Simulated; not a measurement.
## Surface bands of Ge(111)-(1x1)-Tl, H3 site, H below

Which states of Ge(111)-(1x1)-Tl, H3 site, H below live at the surface?

Method: plane-wave DFT, PBE, built-in PAW, in the first sound run; inputs show where later runs differ.

### Step 1. Starting point

The cell holds 12 atoms: 1 H, 10 Ge and 1 Tl. Its edges and angles: a = 4.002 Å, b = 4.002 Å, c = 34.888 Å, α = 90.0°, β = 90.0°, γ = 120.0°. Vacuum lies along c.

### Step 2. Relaxation

The structure is relaxed first, because levels and dipoles at a surface follow the positions of the outer atoms.

File input.yaml:

```yaml
crystal:
  lattice:
    - [4.00222438, 0.0, 0.0]
    - [-2.00111219, 3.46602799, 0.0]
    - [0.0, 0.0, 34.8881607254]
  atoms:
    - { symbol: H, position: [0.0, 0.0, 0.2579671675] }
    - { symbol: Ge, position: [0.0, 0.0, 0.3009616954] }
    - { symbol: Ge, position: [0.66666667, 0.33333333, 0.3243779665] }
    - { symbol: Ge, position: [0.66666667, 0.33333333, 0.3946267799] }
    - { symbol: Ge, position: [0.33333333, 0.66666667, 0.418043051] }
    - { symbol: Ge, position: [0.33333333, 0.66666667, 0.4882918644] }
    - { symbol: Ge, position: [0.0, 0.0, 0.5117081356] }
    - { symbol: Ge, position: [0.0, 0.0, 0.581956949] }
    - { symbol: Ge, position: [0.66666667, 0.33333333, 0.6053732201] }
    - { symbol: Ge, position: [0.66666667, 0.33333333, 0.6756220335] }
    - { symbol: Ge, position: [0.33333333, 0.66666667, 0.6990383046] }
    - { symbol: Tl, position: [0.0, 0.0, 0.7420328325] }
kpoints:
  mp_grid: { grid: [12, 12, 1] }
hamiltonian:
  xc: pbe
scf:
  occupations: { method: fermi_dirac, width: 0.1 }
  convergence: { dr2_threshold: 1.0e-08 }
efield:
  axis: 3
  dipole_correction: true
  ramp_position: 0.97
  ramp_width: 0.06
relax:
  f_tol: 0.01
  max_steps: 60
  constraints: [{ sites: [1, 2, 3, 4] }]
output:
  write_potential: true
  write_density: true
  volumetric_format: npy
```

The run is started by

```
$ dft run input.yaml --threads 4 --pin off --max-ram 12288MiB --backend cpu --events-out ev --progress --plain --runs-dir out
```

Numbers of over 12 decimals in the logs are rounded to 6 here.

Log:

```text
Engine: dft, aarch64-unknown-linux-gnu
Pseudopotentials: kind: paw
Pseudopotential: H, paw, valence charge 1, recommended cutoff 420 eV (normal), H.paw
Pseudopotential: Ge, paw, valence charge 14, recommended cutoff 420 eV (normal), Ge.paw
Pseudopotential: Tl, paw, valence charge 13, recommended cutoff 420 eV (normal), Tl.paw
Functional definition: PBE
  parameter kappa = 0.804
  parameter beta = 0.066725
  exchange = pbe_x(kappa = kappa, mu = beta*pi^2/3)
  correlation = pbe_c(beta = beta)
Crystal: 12 atoms, lattice volume = 483.962 Å³
Basis set: ecut = 420 eV, 9513 PW (Γ), exchange–correlation on 54×54×480 points (8 copies of the dense FFT grid, shifted against one another)
Bands: 93, of which v1, the nominal top of the filled ones, is band 77 counted from 1 (76 counted from 0)
Symmetry: 6 space group operations
Space group: P3m1 (ITA 156), of the structure as read, at distance tolerance 7.9e-5 Å
k-points: 19 of 144 (time reversal used)
Non-local potential: H, projectors of the file, l = 0: 2, l = 1: 1
Non-local potential: Ge, projectors of the file, l = 0: 2, l = 1: 2, l = 2: 3, l = 3: 1
Non-local potential: Tl, projectors of the file, l = 0: 2, l = 1: 2, l = 2: 2, l = 3: 1
PAW form: soft (Blöchl's): semilocal exchange-correlation on the pseudo side does not see the compensation charge
PAW one-centre angular grid: H, 110 points (default); XC on 64 Gauss nodes
PAW one-centre angular grid: Ge, 590 points (default); XC on 64 Gauss nodes
PAW one-centre angular grid: Tl, 590 points (default); XC on 64 Gauss nodes
Initial density: superposition of atomic densities (neutral atoms: chi_scale 0, normalization atom), corrected by the library's trained network
Initial wavefunctions: pseudopotential atomic-orbital guess
Functional: x = pbe(κ = 0.804, μ = 0.219515), c = pbe(β = 0.066725)
SCF iter   1: F=—  HF=-54408.180280 eV  |F-HF|=—  |Δ(HF+E_count)|=         —  Δρ=1.68e-3  dr2=8.90e-2  ethr=1.77e-3  p=0.057 e·Å  D=2.12e-2 V/Å  ΔV_dip=-0.74 eV  dr2_dipole=1.43e-3  V_vac-E_F(+/−)=3.20/3.94 eV  ⟨swp⟩=6.5  Hψ=6564  notcnv=0  defer=24
efield: sawtooth ramp at fractional position 0.9700 (set: `efield.ramp_position`, or a place that a band, a saddle search or an elastic batch's reference lends), width 0.0600; the density the first Hamiltonian is built on has a dipole p = 0.057 e·Å; the dipole correction subtracts the counter field D = 2.12e-2 V/Å, which shifts the + side's vacuum level by -0.74 eV against the − side's; the planar-averaged density in the ramp window peaks in size at 2.4e-5 e/Å³
preconditioner: auto → LDOS  [metal: Δε(μ)=0.093 eV  Ē_g=21.505 eV  σ=0.100 eV  W_gap=0.23  n_scr=114 (ndim 8)  ℏωp=20.9 eV  f_vac=0.466  D(μ)=1.62/eV (n_scr^D=8)  β→1.0]
SCF iter   2: F=—  HF=-54408.198923 eV  |F-HF|=—  |Δ(HF+E_count)|=   1.86e-2  Δρ=2.07e-3  dr2=2.27e-1  ethr=5.78e-5  p=0.097 e·Å  D=3.63e-2 V/Å  ΔV_dip=-1.27 eV  dr2_dipole=4.99e-2  V_vac-E_F(+/−)=3.21/4.48 eV  ⟨swp⟩=2.5  Hψ=3758  notcnv=0  defer=63
SCF iter   3: F=—  HF=-54408.172821 eV  |F-HF|=—  |Δ(HF+E_count)|=   2.61e-2  Δρ=8.05e-4  dr2=3.69e-2  ethr=5.78e-5  p=0.039 e·Å  D=1.46e-2 V/Å  ΔV_dip=-0.51 eV  dr2_dipole=2.57e-3  V_vac-E_F(+/−)=3.21/3.72 eV  ⟨swp⟩=3.4  Hψ=3785  notcnv=0  defer=59
SCF iter   4: F=—  HF=-54408.167511 eV  |F-HF|=—  |Δ(HF+E_count)|=   5.31e-3  Δρ=2.13e-4  dr2=1.84e-3  ethr=2.40e-5  p=0.057 e·Å  D=2.14e-2 V/Å  ΔV_dip=-0.75 eV  dr2_dipole=5.40e-5  V_vac-E_F(+/−)=3.21/3.96 eV  ⟨swp⟩=1.8  Hψ=2140  notcnv=0  defer=43
SCF iter   5: F=—  HF=-54408.167267 eV  |F-HF|=—  |Δ(HF+E_count)|=   2.43e-4  Δρ=9.41e-5  dr2=2.75e-4  ethr=1.20e-6  p=0.056 e·Å  D=2.10e-2 V/Å  ΔV_dip=-0.73 eV  dr2_dipole=3.50e-6  V_vac-E_F(+/−)=3.20/3.94 eV  ⟨swp⟩=2.1  Hψ=1980  notcnv=0  defer=43
SCF iter   6: F=—  HF=-54408.167227 eV  |F-HF|=—  |Δ(HF+E_count)|=   4.03e-5  Δρ=3.97e-5  dr2=3.67e-5  ethr=1.78e-7  p=0.057 e·Å  D=2.11e-2 V/Å  ΔV_dip=-0.74 eV  dr2_dipole=4.14e-6  V_vac-E_F(+/−)=3.20/3.94 eV  ⟨swp⟩=2.2  Hψ=2055  notcnv=0  defer=43
SCF iter   7: F=—  HF=-54408.166923 eV  |F-HF|=—  |Δ(HF+E_count)|=   3.04e-4  Δρ=2.19e-5  dr2=1.18e-5  ethr=2.38e-8  p=0.057 e·Å  D=2.13e-2 V/Å  ΔV_dip=-0.74 eV  dr2_dipole=2.33e-6  V_vac-E_F(+/−)=3.19/3.93 eV  ⟨swp⟩=2.0  Hψ=2213  notcnv=0  defer=43
SCF iter   8: F=—  HF=-54408.166980 eV  |F-HF|=—  |Δ(HF+E_count)|=   5.75e-5  Δρ=7.27e-6  dr2=1.54e-6  ethr=7.68e-9  p=0.057 e·Å  D=2.14e-2 V/Å  ΔV_dip=-0.75 eV  dr2_dipole=4.13e-7  V_vac-E_F(+/−)=3.19/3.93 eV  ⟨swp⟩=2.1  Hψ=2020  notcnv=0  defer=42
SCF iter   9: F=—  HF=-54408.166980 eV  |F-HF|=—  |Δ(HF+E_count)|=   1.00e-7  Δρ=2.00e-6  dr2=7.37e-8  ethr=1.00e-9  p=0.058 e·Å  D=2.15e-2 V/Å  ΔV_dip=-0.75 eV  dr2_dipole=1.76e-8  V_vac-E_F(+/−)=3.18/3.93 eV  ⟨swp⟩=2.0  Hψ=2195  notcnv=0  defer=43
SCF iter  10: F=-54408.166980 eV  HF=-54408.166980 eV  |F-HF|=5.25e-9  |Δ(HF+E_count)|=   2.31e-8  Δρ=1.11e-6  dr2=7.78e-9  ethr=6.49e-12  p=0.058 e·Å  D=2.15e-2 V/Å  ΔV_dip=-0.75 eV  dr2_dipole=2.05e-10  V_vac-E_F(+/−)=3.18/3.93 eV  ⟨swp⟩=7.0  Hψ=12018  notcnv=0
SCF 1 converged in 10 iterations: F = -54408.166980 eV  dr2 = 7.78e-9
  greatest PAW one-centre occupation: 0.998 electrons in one spin orbital (limit 2), on the Ge atom at site 9 (counted from 0), in its partial waves of l = 2
relax step   1: F+E_penalty+E_count = -54408.16697996 eV  Δ(F+E_penalty+E_count) = +0.000e0 eV  max|allowed force component| = 2.177e0 eV/Å  Δτ_max = 0.0000 Å  (10 SCF iters, accepted)
Initial density: handed on by an earlier stage of this run
Initial wavefunctions: those handed on with the density
iter 1 solved again at ethr=3.43e-5 eV; its pass at ethr=3.10e-3 eV (dr2=5.28e-2 eV) is discarded
SCF iter   1: F=—  HF=-54408.618333 eV  |F-HF|=—  |Δ(HF+E_count)|=         —  Δρ=2.41e-3  dr2=4.27e-2  ethr=3.43e-5  p=0.058 e·Å  D=2.15e-2 V/Å  ΔV_dip=-0.75 eV  dr2_dipole=1.06e-2  V_vac-E_F(+/−)=3.21/3.97 eV  ⟨swp⟩=1.9  Hψ=6095  notcnv=0  defer=43
efield: sawtooth ramp at fractional position 0.9700 (set: `efield.ramp_position`, or a place that a band, a saddle search or an elastic batch's reference lends), width 0.0600; the density the first Hamiltonian is built on has a dipole p = 0.058 e·Å; the dipole correction subtracts the counter field D = 2.15e-2 V/Å, which shifts the + side's vacuum level by -0.75 eV against the − side's; the planar-averaged density in the ramp window peaks in size at 1.1e-5 e/Å³
preconditioner: auto → LDOS  [metal: Δε(μ)=0.121 eV  Ē_g=21.448 eV  σ=0.100 eV  W_gap=0.28  n_scr=114 (ndim 8)  ℏωp=20.9 eV  f_vac=0.461  D(μ)=1.50/eV (n_scr^D=8)  β→1.0]
[...]
relax step   6: F+E_penalty+E_count = -54409.04847470 eV  Δ(F+E_penalty+E_count) = -3.455e-2 eV  max|allowed force component| = 5.061e-2 eV/Å  Δτ_max = 0.2000 Å  (10 SCF iters, accepted)
SCF iter   1: F=—  HF=-54409.053741 eV  |F-HF|=—  |Δ(HF+E_count)|=         —  Δρ=2.20e-3  dr2=1.49e-2  ethr=1.06e-4  p=0.082 e·Å  D=3.06e-2 V/Å  ΔV_dip=-1.07 eV  dr2_dipole=1.29e-3  V_vac-E_F(+/−)=3.23/4.30 eV  ⟨swp⟩=4.0  Hψ=3743  notcnv=0  defer=51
efield: sawtooth ramp at fractional position 0.9700 (set: `efield.ramp_position`, or a place that a band, a saddle search or an elastic batch's reference lends), width 0.0600; the density the first Hamiltonian is built on has a dipole p = 0.082 e·Å; the dipole correction subtracts the counter field D = 3.06e-2 V/Å, which shifts the + side's vacuum level by -1.07 eV against the − side's; the planar-averaged density in the ramp window peaks in size at 2.0e-5 e/Å³
preconditioner: auto → LDOS  [metal: Δε(μ)=0.074 eV  Ē_g=21.261 eV  σ=0.100 eV  W_gap=0.18  n_scr=114 (ndim 8)  ℏωp=20.9 eV  f_vac=0.435  D(μ)=1.22/eV (n_scr^D=6)  β→1.0]
SCF iter   2: F=—  HF=-54409.053663 eV  |F-HF|=—  |Δ(HF+E_count)|=   7.85e-5  Δρ=4.98e-4  dr2=2.64e-3  ethr=9.71e-6  p=0.081 e·Å  D=3.04e-2 V/Å  ΔV_dip=-1.06 eV  dr2_dipole=4.94e-5  V_vac-E_F(+/−)=3.22/4.28 eV  ⟨swp⟩=2.0  Hψ=2545  notcnv=0  defer=51
SCF iter   3: F=—  HF=-54409.053178 eV  |F-HF|=—  |Δ(HF+E_count)|=   4.85e-4  Δρ=2.45e-4  dr2=1.43e-3  ethr=1.72e-6  p=0.081 e·Å  D=3.03e-2 V/Å  ΔV_dip=-1.06 eV  dr2_dipole=3.02e-7  V_vac-E_F(+/−)=3.21/4.27 eV  ⟨swp⟩=2.2  Hψ=2928  notcnv=0  defer=51
SCF iter   4: F=—  HF=-54409.052942 eV  |F-HF|=—  |Δ(HF+E_count)|=   2.36e-4  Δρ=1.06e-4  dr2=2.08e-4  ethr=9.29e-7  p=0.083 e·Å  D=3.11e-2 V/Å  ΔV_dip=-1.09 eV  dr2_dipole=5.28e-5  V_vac-E_F(+/−)=3.21/4.29 eV  ⟨swp⟩=2.0  Hψ=2209  notcnv=0  defer=51
SCF iter   5: F=—  HF=-54409.052898 eV  |F-HF|=—  |Δ(HF+E_count)|=   4.38e-5  Δρ=2.74e-5  dr2=1.22e-5  ethr=1.35e-7  p=0.082 e·Å  D=3.08e-2 V/Å  ΔV_dip=-1.08 eV  dr2_dipole=1.49e-6  V_vac-E_F(+/−)=3.21/4.28 eV  ⟨swp⟩=2.0  Hψ=2225  notcnv=0  defer=51
SCF iter   6: F=—  HF=-54409.052560 eV  |F-HF|=—  |Δ(HF+E_count)|=   3.38e-4  Δρ=1.21e-5  dr2=3.85e-6  ethr=7.94e-9  p=0.083 e·Å  D=3.09e-2 V/Å  ΔV_dip=-1.08 eV  dr2_dipole=5.79e-7  V_vac-E_F(+/−)=3.21/4.28 eV  ⟨swp⟩=2.0  Hψ=2249  notcnv=0  defer=51
SCF iter   7: F=—  HF=-54409.052559 eV  |F-HF|=—  |Δ(HF+E_count)|=   4.25e-7  Δρ=4.60e-6  dr2=2.11e-7  ethr=2.50e-9  p=0.083 e·Å  D=3.09e-2 V/Å  ΔV_dip=-1.08 eV  dr2_dipole=1.78e-9  V_vac-E_F(+/−)=3.21/4.28 eV  ⟨swp⟩=2.0  Hψ=1969  notcnv=0  defer=51
SCF iter   8: F=—  HF=-54409.052559 eV  |F-HF|=—  |Δ(HF+E_count)|=   7.32e-8  Δρ=1.99e-6  dr2=2.41e-8  ethr=1.37e-10  p=0.083 e·Å  D=3.09e-2 V/Å  ΔV_dip=-1.08 eV  dr2_dipole=2.30e-9  V_vac-E_F(+/−)=3.21/4.28 eV  ⟨swp⟩=2.1  Hψ=2242  notcnv=0  defer=51
SCF iter   9: F=-54409.052559 eV  HF=-54409.052559 eV  |F-HF|=3.35e-9  |Δ(HF+E_count)|=   3.51e-8  Δρ=6.56e-7  dr2=9.11e-9  ethr=6.49e-12  p=0.083 e·Å  D=3.09e-2 V/Å  ΔV_dip=-1.08 eV  dr2_dipole=5.41e-13  V_vac-E_F(+/−)=3.20/4.28 eV  ⟨swp⟩=8.1  Hψ=9686  notcnv=0
SCF 7 converged in 9 iterations: F = -54409.052559 eV  dr2 = 9.11e-9
relax step   7: F+E_penalty+E_count = -54409.05255920 eV  Δ(F+E_penalty+E_count) = -4.085e-3 eV  max|allowed force component| = 5.225e-3 eV/Å  Δτ_max = 0.0937 Å  (9 SCF iters, accepted)
NSCF: frozen V_eff on 19 k-points
the band table was solved once a step of the walk had ended and its energy, with any forces and stress, was formed, with the checks that follow a solve (8207 applications of the Hamiltonian). They found nothing against the state; the energy, forces and stress were not computed again (output.eigenvalues in the input reference)
WARN: The output density's exchange-correlation potential varies sharply where the density is thin. Do not read a vacuum level from v_tot or v_xc, or from such a field of the output density. On a cell that repeats whose density bears no net charge and no dipole along the vacuum's axis use v_es (v_loc + v_h of the components); under efield.dipole_correction with no amplitude use v_es + v_field, which holds any externa [...]
SCF converged after 9 iterations
Free energy (F): -54409.052559 eV
Harris-Foulkes:  -54409.052559 eV  (|F-HF|=3.35e-9)
Internal energy: -54409.008795 eV  (E = F + TS)
E sigma→0 (E₀):  -54409.030677 eV
Entropy (-TS):   -0.043764 eV (-3.647 meV/atom)
Fermi energy:    2.848767 eV
Dipole field:    D = 0.030882 V/Å  (p = 0.082595 e·Å, saw-weighted, corrected)
Work function:   Φ+ = 3.2048 eV   Φ− = 4.2823 eV
Levels:          The Fermi level and band energies are counted from a zero that moves with the ramp; work functions are not
--- Per-component energies (eV) ---
  E_band       = -2369.987501
  E_kinetic    = 1457.326750
  E_local      = -228159.819686  (includes V_loc(G=0)·N_el)
  E_nonlocal   = 4502.747796
  E_hartree    = 112014.971056
  E_xc         = -993.522505
  E_vxc        = -796.983857  (∫ρ·V_xc dr)
  E_paw        = -30361.285497  (= ΣΔE_a)
  E_vpaw       = -3399.190434  (= ΣTr[D̂ρ^β])
  E_aug_tail   = 0.002002  (compensation charges beyond the density's cutoff)
  E_efield     = 0.001275  (sawtooth field / dipole correction)
  E_vefield    = -4.000203  (∫n·V_field dr)
  E_ewald      = 87130.570013
  E_smearing   = -0.043764  (= −TS)
  E_closure    = -0.000000  (closes the sum)
  Σ components = -54409.052559   (vs F -54409.052559, Δ=0.00e0)
--- Forces (eV/Å), atoms counted from 1 ---
  atom   1  H      0.00000000    -0.00000000    -0.00028571
  atom   2  Ge     0.00000000     0.00000000    -0.01517080
  atom   3  Ge     0.00000000    -0.00000000    -0.19734257
  atom   4  Ge     0.00000000     0.00000000    -0.07674415
  atom   5  Ge     0.00000000    -0.00000000     0.27776302
  atom   6  Ge     0.00000000     0.00000000     0.00522496
  atom   7  Ge     0.00000000    -0.00000000     0.00178758
  atom   8  Ge     0.00000000     0.00000000    -0.00220763
  atom   9  Ge     0.00000000    -0.00000000     0.00216725
  atom  10  Ge     0.00000000    -0.00000000    -0.00019555
  atom  11  Ge     0.00000000    -0.00000000     0.00502033
  atom  12  Tl     0.00000000    -0.00000000    -0.00000185
  max |Σ_I F_I| component: 1.49e-5 eV/Å
--- Band table (eV; the first three rows and the last of 19) ---
  k-point 0: bands = [... 73 lower, 2.6207, 2.6207, 2.9140, 2.9140, 3.2749, 3.3827, 3.5531, 3.8388, ... 12 higher]
  k-point 1: bands = [... 73 lower, 2.1508, 2.4742, 2.6062, 2.7765, 4.0118, 4.0696, 4.2855, 4.4000, ... 12 higher]
  k-point 2: bands = [... 73 lower, 1.7801, 2.1206, 2.4393, 2.4881, 3.8622, 4.4584, 4.6586, 4.7437, ... 12 higher]
  k-point 18: bands = [... 73 lower, 0.3639, 0.3733, 0.4477, 1.0276, 2.8652, 4.3145, 4.4943, 4.9002, ... 12 higher]
--- Relaxed structure (7 steps of the walk, 7 accepted, 0 SCFs on fresh bases) ---
  F+E_penalty+E_count = -54409.05255920 eV   max|allowed force component| = 5.225e-3 eV/Å
  atoms:
    - { symbol: H, position: [-3.0921107796533027e-17, 8.63961471299758e-18, 0.256324] }
    - { symbol: Ge, position: [-2.955454843283061e-17, 9.251858555775899e-18, 0.3009616954] }
    - { symbol: Ge, position: [0.666667, 0.333333, 0.3243779665] }
    - { symbol: Ge, position: [0.666667, 0.333333, 0.3946267799] }
    - { symbol: Ge, position: [0.333333, 0.666667, 0.418043051] }
    - { symbol: Ge, position: [0.333333, 0.666667, 0.489357] }
    - { symbol: Ge, position: [-2.7571263745093224e-17, 1.0140406738018022e-17, 0.514093] }
    - { symbol: Ge, position: [-2.6631676329353713e-17, 1.056135925959745e-17, 0.585472] }
    - { symbol: Ge, position: [0.666667, 0.333333, 0.610235] }
    - { symbol: Ge, position: [0.666667, 0.333333, 0.682035] }
    - { symbol: Ge, position: [0.333333, 0.666667, 0.710276] }
    - { symbol: Tl, position: [-3.98872024948467e-18, 2.070582192285173e-17, 0.772781] }
```

The job ended after 3 min (4 threads of Arm Neoverse V1, shared host; peak memory 1.5 GiB; 12 min of CPU time).

Step by step:

| step | energy less that of the first step (eV) | largest force component (eV/Å) |
| --- | --- | --- |
| 1 | 0.0000 | 2.1766 |
| 2 | -0.4464 | 1.3665 |
| 3 | -0.6744 | 0.7737 |
| 4 | -0.7853 | 0.3790 |
| 5 | -0.8469 | 0.1566 |
| 6 | -0.8815 | 0.0506 |
| 7 | -0.8856 | 0.0052 |

Forces are held to the 6 operations that the run works with; a distortion that breaks them can't arise in this run.

The atoms that moved most (Å):

| atom | dx | dy | dz | length |
| --- | --- | --- | --- | --- |
| Tl12 | 0.000 | 0.000 | 1.073 | 1.073 |
| Ge11 | 0.000 | 0.000 | 0.392 | 0.392 |
| Ge10 | 0.000 | 0.000 | 0.224 | 0.224 |
| Ge9 | 0.000 | 0.000 | 0.170 | 0.170 |
| Ge8 | 0.000 | 0.000 | 0.123 | 0.123 |
| Ge7 | 0.000 | 0.000 | 0.083 | 0.083 |
| H1 | 0.000 | 0.000 | -0.057 | 0.057 |
| Ge6 | 0.000 | 0.000 | 0.037 | 0.037 |

The relaxed structure:

```cif
data_structure
_symmetry_space_group_name_H-M 'P 1'
_symmetry_Int_Tables_number 1
_cell_length_a 4.0022
_cell_length_b 4.0022
_cell_length_c 34.8882
_cell_angle_alpha 90.000
_cell_angle_beta 90.000
_cell_angle_gamma 120.000
_cell_volume 483.96
loop_
_atom_site_label
_atom_site_type_symbol
_atom_site_fract_x
_atom_site_fract_y
_atom_site_fract_z
_atom_site_occupancy
H1 H 0.00000 0.00000 0.25632 1
Ge2 Ge 0.00000 0.00000 0.30096 1
Ge3 Ge 0.66667 0.33333 0.32438 1
Ge4 Ge 0.66667 0.33333 0.39463 1
Ge5 Ge 0.33333 0.66667 0.41804 1
Ge6 Ge 0.33333 0.66667 0.48936 1
Ge7 Ge 0.00000 0.00000 0.51409 1
Ge8 Ge 0.00000 0.00000 0.58547 1
Ge9 Ge 0.66667 0.33333 0.61024 1
Ge10 Ge 0.66667 0.33333 0.68203 1
Ge11 Ge 0.33333 0.66667 0.71028 1
Tl12 Tl 0.00000 0.00000 0.77278 1
```

This step gave:

| Property | Result |
| --- | --- |
| energy at zero smearing | -54409.0307 eV |
| work function, upper face | 3.205 eV |
| work function, lower face | 4.282 eV |
| dipole along the normal | 0.08259 e·Å |
| step between the vacuum levels | -1.078 eV |

The relaxation took 7 steps and lowered the energy by 0.89 eV; the largest force on the free atoms ends at 0.0052 eV/Å.

The work function of the upper face is 3.20 eV.

[end of part 1 of 3]

[Logs are printed without paths, hosts, clocks, repeated set-up lines and the standing remarks that a program may print on its own settings, such as how far it seeks lower states.]

[Hosts, paths, dates, database ids (printed as entryN), source tags and the programs' standing remarks are cut or masked in the printed files.]

[Maps of the electrostatic potential energy from the program leave out the sawtooth potential of an applied field or a dipole correction, so their vacuum need not be flat; planar profiles and work functions include it.]
